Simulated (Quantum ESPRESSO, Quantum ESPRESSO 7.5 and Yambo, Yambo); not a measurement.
# InS (GaSe-type monolayer): G0W0 with Yambo, start to end

Aim: the G0W0 gap of InS (GaSe-type monolayer) on PBE, step by step.

Calculated with Quantum ESPRESSO 7.5 and Yambo 5.3.0; PBE and many-body steps on it, plane waves.

## (1) Set-up

The cell holds 4 atoms: 2 In and 2 S. Its edges and angles: a = 3.924 Å, b = 3.924 Å, c = 19.000 Å, α = 90.0°, β = 90.0°, γ = 120.0°. Vacuum lies along c.

The structure was relaxed with PBE. The runs that relaxed it are not among those shown.

## (2) Ground state

This step: Quantum ESPRESSO 7.5; DFT, PBE, plane waves, norm-conserving pseudopotentials.

The ground-state density comes first.

Contents of pw.in:

```
&control
  calculation = 'scf'
  prefix = 'x'
  outdir = 'o'
  pseudo_dir = 'pseudo'
/
&system
  ibrav = 0
  nat = 4
  ntyp = 2
  ecutwfc = 80.0
  nbnd = 33
  force_symmorphic = .true.
/
&electrons
  conv_thr = 1e-10
  electron_maxstep = 80
  mixing_beta = 0.5
/
ATOMIC_SPECIES
  In 114.82 In.upf
  S 32.06 S.upf
CELL_PARAMETERS angstrom
  3.9239530144 -0.0000000001 0.0000000000
  -1.9619765071 3.3982429937 0.0000000000
  0.0000000000 0.0000000000 19.0000000000
ATOMIC_POSITIONS crystal
  In 0.3333333333 0.6666666667 0.5743625207
  In 0.3333333333 0.6666666667 0.4256374793
  S 0.6666666667 0.3333333333 0.6362320858
  S 0.6666666667 0.3333333333 0.3637679142
K_POINTS automatic
  9 9 1 0 0 0
```

Launch:

```sh
$ OMP_NUM_THREADS=1 mpirun -n 4 pw.x -nk 4 -in pw.in > pw.out
```

What it wrote:

```text
Program PWSCF v.7.5 starts

     This program is part of the open-source Quantum ESPRESSO suite
     for quantum simulation of materials; please cite
         "P. Giannozzi et al., J. Phys.:Condens. Matter 21 395502 (2009);
         "P. Giannozzi et al., J. Phys.:Condens. Matter 29 465901 (2017);
         "P. Giannozzi et al., J. Chem. Phys. 152 154105 (2020);
     in publications or presentations arising from this work. More details at
     Message from routine setup:
     using ibrav=0 with symmetry is DISCOURAGED, use correct ibrav instead

     G-vector sticks info

     bravais-lattice index     =            0
     lattice parameter (alat)  =       7.4152  a.u.
     unit-cell volume          =    1709.7335 (a.u.)^3
     number of atoms/cell      =            4
     number of atomic types    =            2
     number of electrons       =        54.00
     number of Kohn-Sham states=           33
     kinetic-energy cutoff     =      80.0000  Ry
     charge density cutoff     =     320.0000  Ry
     scf convergence threshold =      1.0E-10
     mixing beta               =       0.5000
     number of iterations used =            8  plain     mixing
     Exchange-correlation= PBE
                           (   1   4   3   4   0   0   0)

     celldm(1)=   7.415197  celldm(2)=   0.000000  celldm(3)=   0.000000
     celldm(4)=   0.000000  celldm(5)=   0.000000  celldm(6)=   0.000000

     crystal axes: (cart. coord. in units of alat)
               a(1) = (   1.000000  -0.000000   0.000000 )
               a(2) = (  -0.500000   0.866025   0.000000 )
               a(3) = (   0.000000   0.000000   4.842056 )

     reciprocal axes: (cart. coord. in units 2 pi/alat)
               b(1) = (  1.000000  0.577350 -0.000000 )
               b(2) = (  0.000000  1.154701 -0.000000 )
               b(3) = ( -0.000000 -0.000000  0.206524 )
     Pseudo is Norm-conserving + core correction, Zval = 21.0
     Generated using ONCVPSP code by D. R. Hamann
     Using radial grid of 1964 points,  6 beta functions with:
     Pseudo is Norm-conserving + core correction, Zval =  6.0
     Generated using ONCVPSP code by D. R. Hamann
     Using radial grid of 1146 points,  6 beta functions with:
     In               21.00   114.82000     In( 1.00)
     S                 6.00    32.06000     S ( 1.00)

     12 Sym. Ops. (no inversion) found

   Cartesian axes

     site n.     atom                  positions (alat units)
         1        In     tau(   1) = (  -0.0000000   0.5773503   2.7810955  )
         2        In     tau(   2) = (  -0.0000000   0.5773503   2.0609605  )
         3        S      tau(   3) = (   0.5000000   0.2886751   3.0806713  )
         4        S      tau(   4) = (   0.5000000   0.2886751   1.7613846  )

     number of k points=    12
                       cart. coord. in units 2pi/alat
        k(    1) = (   0.0000000   0.0000000   0.0000000), wk =   0.0246914
        k(    2) = (   0.0000000   0.1283001   0.0000000), wk =   0.1481481
        k(    3) = (   0.0000000   0.2566001   0.0000000), wk =   0.1481481
        k(    4) = (   0.0000000   0.3849002   0.0000000), wk =   0.1481481
        k(    5) = (   0.0000000   0.5132002   0.0000000), wk =   0.1481481
        k(    6) = (   0.1111111   0.1924501   0.0000000), wk =   0.1481481
        k(    7) = (   0.1111111   0.3207501   0.0000000), wk =   0.2962963
        k(    8) = (   0.1111111   0.4490502   0.0000000), wk =   0.2962963
        k(    9) = (   0.1111111   0.5773503   0.0000000), wk =   0.1481481
        k(   10) = (   0.2222222   0.3849002   0.0000000), wk =   0.1481481
        k(   11) = (   0.2222222   0.5132002   0.0000000), wk =   0.2962963
        k(   12) = (   0.3333333   0.5773503   0.0000000), wk =   0.0493827

     Dense  grid:   165325 G-vectors     FFT dimensions: (  45,  45, 216)

     Initial potential from superposition of free atoms

     starting charge      53.9921, renormalised to      54.0000
     Starting wfcs are   34 randomized atomic wfcs

     per-process dynamical memory:   138.2 Mb

     Self-consistent Calculation

     iteration #  1     ecut=    80.00 Ry     beta= 0.50

     Threshold (ethr) on eigenvalues was too large:
     Diagonalizing with lowered threshold

     total energy              =    -841.99611382 Ry
     estimated scf accuracy    <       0.25064068 Ry

     iteration #  2     ecut=    80.00 Ry     beta= 0.50

     total energy              =    -842.02892315 Ry
     estimated scf accuracy    <       0.24487165 Ry

     iteration #  3     ecut=    80.00 Ry     beta= 0.50

     total energy              =    -842.07905414 Ry
     estimated scf accuracy    <       0.01392838 Ry

     iteration #  4     ecut=    80.00 Ry     beta= 0.50

     total energy              =    -842.08058313 Ry
     estimated scf accuracy    <       0.00113794 Ry

     iteration #  5     ecut=    80.00 Ry     beta= 0.50

     total energy              =    -842.08068292 Ry
     estimated scf accuracy    <       0.00016199 Ry

     iteration #  6     ecut=    80.00 Ry     beta= 0.50

     total energy              =    -842.08071079 Ry
     estimated scf accuracy    <       0.00000183 Ry

     iteration #  7     ecut=    80.00 Ry     beta= 0.50

     total energy              =    -842.08071141 Ry
     estimated scf accuracy    <       0.00000168 Ry

     iteration #  8     ecut=    80.00 Ry     beta= 0.50

     total energy              =    -842.08071165 Ry
     estimated scf accuracy    <       0.00000004 Ry

     iteration #  9     ecut=    80.00 Ry     beta= 0.50

     total energy              =    -842.08071166 Ry
     estimated scf accuracy    <       0.00000001 Ry

     iteration # 10     ecut=    80.00 Ry     beta= 0.50

     total energy              =    -842.08071167 Ry
     estimated scf accuracy    <          7.1E-10 Ry

     iteration # 11     ecut=    80.00 Ry     beta= 0.50

     End of self-consistent calculation

          k = 0.0000 0.0000 0.0000 ( 20635 PWs)   bands (ev):

  -115.3740-115.3728 -73.8596 -73.8596 -73.8581 -73.8581 -73.8366 -73.8165
   -14.7293 -14.5479 -14.5479 -14.4796 -14.4796 -14.4455 -14.4455 -14.3117
   -14.2784 -14.2784 -13.1269 -12.9518  -5.9489  -3.6323  -1.6007  -1.6007
    -1.5403  -1.5403  -0.8467   0.8850   2.3166   4.6698   4.6698   5.1400
     5.2967

          k = 0.0000 0.1283 0.0000 ( 20729 PWs)   bands (ev):

  -115.3740-115.3728 -73.8597 -73.8596 -73.8582 -73.8581 -73.8366 -73.8165
   -14.7326 -14.5843 -14.5433 -14.5390 -14.4688 -14.4495 -14.4398 -14.3159
   -14.2793 -14.2451 -12.9953 -12.8312  -5.8828  -3.6902  -2.1664  -2.0560
    -1.7331  -1.6585  -0.7807   1.3835   2.8332   4.0340   4.7816   5.1777
     5.2975

          k = 0.0000 0.2566 0.0000 ( 20716 PWs)   bands (ev):

  -115.3740-115.3728 -73.8598 -73.8597 -73.8583 -73.8582 -73.8366 -73.8165
   -14.7652 -14.6460 -14.6344 -14.5360 -14.4597 -14.4418 -14.4210 -14.3272
   -14.2813 -14.1920 -12.6577 -12.5178  -5.7806  -4.1372  -3.0679  -2.5700
    -2.0402  -1.9346  -0.7870   1.9847   2.6476   4.1183   4.4703   4.9427
     5.6550

          k = 0.0000 0.3849 0.0000 ( 20626 PWs)   bands (ev):

     [... further k-points ...]

     highest occupied, lowest unoccupied level (ev):    -0.7632    0.8850

!    total energy              =    -842.08071167 Ry
     estimated scf accuracy    <          5.4E-11 Ry

     The total energy is the sum of the following terms:
     one-electron contribution =   -2637.63633522 Ry
     hartree contribution      =    1307.84802407 Ry
     xc contribution           =    -124.93369147 Ry
     ewald contribution        =     612.64129096 Ry

     convergence has been achieved in  11 iterations

     XML data file, charge density, pseudopotentials, collected wavefunctions

=------------------------------------------------------------------------------=
   JOB DONE.
=------------------------------------------------------------------------------=
```

The job ended after 56 s (4 MPI ranks of Arm Neoverse V1, shared host; peak memory 0.93 GiB; 3.7 min of CPU time).

Numbers from this step:

| Property | Result |
| --- | --- |
| total energy | -11457.0917 eV |
| gap | 1.648 eV |
| k of the valence top | 0.1111, 0.1111, 0 |
| k of the conduction bottom | 0, 0, 0 |
| least direct gap | 1.732 eV |

The gap is indirect, with the least direct gap 0.08 eV higher.

## (3) Bands along the symmetry lines

Levels along a band path, at the cheap level, show where the edges lie and whether the meshes to come will hold them.

Contents of pw.in:

```
&control
  calculation = 'bands'
  prefix = 'x'
  outdir = 'o'
  pseudo_dir = 'pseudo'
/
&system
  ibrav = 0
  nat = 4
  ntyp = 2
  ecutwfc = 80.0
  nbnd = 33
  force_symmorphic = .true.
/
&electrons
  conv_thr = 1e-9
  electron_maxstep = 80
  diago_full_acc = .true.
  diago_thr_init = 5e-6
/
ATOMIC_SPECIES
  In 114.82 In.upf
  S 32.06 S.upf
CELL_PARAMETERS angstrom
  3.9239530144 -0.0000000001 0.0000000000
  -1.9619765071 3.3982429937 0.0000000000
  0.0000000000 0.0000000000 19.0000000000
ATOMIC_POSITIONS crystal
  In 0.3333333333 0.6666666667 0.5743625207
  In 0.3333333333 0.6666666667 0.4256374793
  S 0.6666666667 0.3333333333 0.6362320858
  S 0.6666666667 0.3333333333 0.3637679142
K_POINTS crystal
  25
  0.00000000 0.00000000 0.00000000 1
  0.06250000 0.00000000 0.00000000 1
  0.12500000 0.00000000 0.00000000 1
  0.18750000 0.00000000 0.00000000 1
  0.25000000 0.00000000 0.00000000 1
  0.31250000 0.00000000 0.00000000 1
  0.37500000 0.00000000 0.00000000 1
  0.43750000 0.00000000 0.00000000 1
  0.50000000 0.00000000 0.00000000 1
  0.47916667 0.04166667 0.00000000 1
  0.45833333 0.08333333 0.00000000 1
  0.43750000 0.12500000 0.00000000 1
  0.41666666 0.16666666 0.00000000 1
  0.39583333 0.20833333 0.00000000 1
  0.37500000 0.25000000 0.00000000 1
  0.35416666 0.29166666 0.00000000 1
  0.33333333 0.33333333 0.00000000 1
  0.29166666 0.29166666 0.00000000 1
  0.25000000 0.25000000 0.00000000 1
  0.20833333 0.20833333 0.00000000 1
  0.16666666 0.16666666 0.00000000 1
  0.12500000 0.12500000 0.00000000 1
  0.08333333 0.08333333 0.00000000 1
  0.04166667 0.04166667 0.00000000 1
  0.00000000 0.00000000 0.00000000 1
```

What it wrote:

```text
[banner, memory and clock lines left out]
Program PWSCF v.7.5 starts

     Atomic positions and unit cell read from directory:
     o/x.save/

     Message from routine setup:
     using ibrav=0 with symmetry is DISCOURAGED, use correct ibrav instead

     G-vector sticks info

     bravais-lattice index     =            0
     lattice parameter (alat)  =       7.4152  a.u.
     unit-cell volume          =    1709.7335 (a.u.)^3
     number of atoms/cell      =            4
     number of atomic types    =            2
     number of electrons       =        54.00
     number of Kohn-Sham states=           33
     kinetic-energy cutoff     =      80.0000  Ry
     charge density cutoff     =     320.0000  Ry
     Exchange-correlation= PBE
                           (   1   4   3   4   0   0   0)

     celldm(1)=   7.415197  celldm(2)=   0.000000  celldm(3)=   0.000000
     celldm(4)=   0.000000  celldm(5)=   0.000000  celldm(6)=   0.000000

     crystal axes: (cart. coord. in units of alat)
               a(1) = (   1.000000  -0.000000   0.000000 )
               a(2) = (  -0.500000   0.866025   0.000000 )
               a(3) = (   0.000000   0.000000   4.842056 )

     reciprocal axes: (cart. coord. in units 2 pi/alat)
               b(1) = (  1.000000  0.577350 -0.000000 )
               b(2) = (  0.000000  1.154701 -0.000000 )
               b(3) = ( -0.000000 -0.000000  0.206524 )
     Pseudo is Norm-conserving + core correction, Zval = 21.0
     Generated using ONCVPSP code by D. R. Hamann
     Using radial grid of 1964 points,  6 beta functions with:
     Pseudo is Norm-conserving + core correction, Zval =  6.0
     Generated using ONCVPSP code by D. R. Hamann
     Using radial grid of 1146 points,  6 beta functions with:
     In               21.00   114.82000     In( 1.00)
     S                 6.00    32.06000     S ( 1.00)

     12 Sym. Ops. (no inversion) found

   Cartesian axes

     site n.     atom                  positions (alat units)
         1        In     tau(   1) = (  -0.0000000   0.5773503   2.7810955  )
         2        In     tau(   2) = (  -0.0000000   0.5773503   2.0609605  )
         3        S      tau(   3) = (   0.5000000   0.2886751   3.0806713  )
         4        S      tau(   4) = (   0.5000000   0.2886751   1.7613846  )

     number of k points=    25
                       cart. coord. in units 2pi/alat
        k(    1) = (   0.0000000   0.0000000   0.0000000), wk =   0.0800000
        k(    2) = (   0.0625000   0.0360844   0.0000000), wk =   0.0800000
        k(    3) = (   0.1250000   0.0721688   0.0000000), wk =   0.0800000
[...]
[... 13 further rows ...]
        k(   24) = (   0.0416667   0.0721688   0.0000000), wk =   0.0800000
        k(   25) = (   0.0000000   0.0000000   0.0000000), wk =   0.0800000

     Dense  grid:   165325 G-vectors     FFT dimensions: (  45,  45, 216)

     The potential is recalculated from file :
     o/x.save/charge-density

     Starting wfcs are   34 randomized atomic wfcs

     Band Structure Calculation

     End of band structure calculation

          k = 0.0000 0.0000 0.0000 ( 20635 PWs)   bands (ev):

  -115.3741-115.3728 -73.8597 -73.8597 -73.8582 -73.8582 -73.8366 -73.8166
   -14.7293 -14.5479 -14.5479 -14.4797 -14.4796 -14.4456 -14.4456 -14.3117
   -14.2784 -14.2784 -13.1269 -12.9518  -5.9490  -3.6323  -1.6007  -1.6007
    -1.5404  -1.5404  -0.8468   0.8850   2.3166   4.6697   4.6697   5.1402
     5.2968

          k = 0.0625 0.0361 0.0000 ( 20723 PWs)   bands (ev):

  -115.3741-115.3728 -73.8597 -73.8597 -73.8582 -73.8582 -73.8366 -73.8166
[...]
5.3049

          k = 0.1250 0.0722 0.0000 ( 20755 PWs)   bands (ev):

  -115.3741-115.3728 -73.8597 -73.8597 -73.8582 -73.8582 -73.8366 -73.8166
[...]
5.3320

[...]
k = 0.0417 0.0722 0.0000 ( 20719 PWs)   bands (ev):

  -115.3741-115.3728 -73.8597 -73.8597 -73.8582 -73.8582 -73.8366 -73.8166
[...]
5.3010

          k = 0.0000 0.0000 0.0000 ( 20635 PWs)   bands (ev):

  -115.3741-115.3728 -73.8597 -73.8597 -73.8582 -73.8582 -73.8366 -73.8166
[...]
-14.2784 -14.2784 -13.1269 -12.9518  -5.9490  -3.6323  -1.6007  -1.6007
    -1.5404  -1.5404  -0.8468   0.8850   2.3166   4.6697   4.6697   5.1401
     5.2969

     XML data file, pseudopotentials, collected wavefunctions
```

Wall time 35 s (4 MPI ranks); peak memory 0.71 GiB; 2.3 min of CPU time.

This step gave:

| Item | Value |
| --- | --- |
| gap | 1.650 eV |
| k of the valence top | 0.0833, 0.0833, 0 |
| k of the conduction bottom | 0, 0, 0 |
| least direct gap | 1.732 eV |

The gap is 1.650 eV, +0.002 eV from the run before at this level.

The electronic bands at the labelled points (eV, zero at the top of the highest filled band):

```tsv
point	band 24	band 25	band 26	band 27	band 28	band 29	band 30	band 31
Γ	-0.84	-0.78	-0.78	-0.08	1.65	3.08	5.44	5.44
halfway	-1.83	-1.36	-1.24	-0.06	2.82	3.20	5.02	5.08
M	-1.80	-1.64	-1.61	-0.80	2.39	2.61	4.42	4.85
halfway	-2.39	-1.98	-1.46	-0.80	2.76	3.09	4.66	5.00
K	-2.96	-1.78	-1.39	-0.90	2.75	3.38	4.25	5.32
halfway	-1.83	-1.77	-1.63	-0.10	3.10	3.53	4.70	5.42
Γ	-0.84	-0.78	-0.78	-0.08	1.65	3.08	5.44	5.44
```

(Part 1 of 3 ends here.)

[Paths, hosts, dates, memory and timing lines, banners, echoed tables and standing remarks are left out of the program output.]

[Logs are printed without paths, hosts, clocks, repeated set-up lines and the standing remarks that a program may print on its own settings, such as how far it seeks lower states.]

[Runs of the session that timed out or met a known fault of the program may be left out.]

[Hosts, paths, dates, database ids (printed as entryN), source tags and the programs' standing remarks are cut or masked in the printed files.]
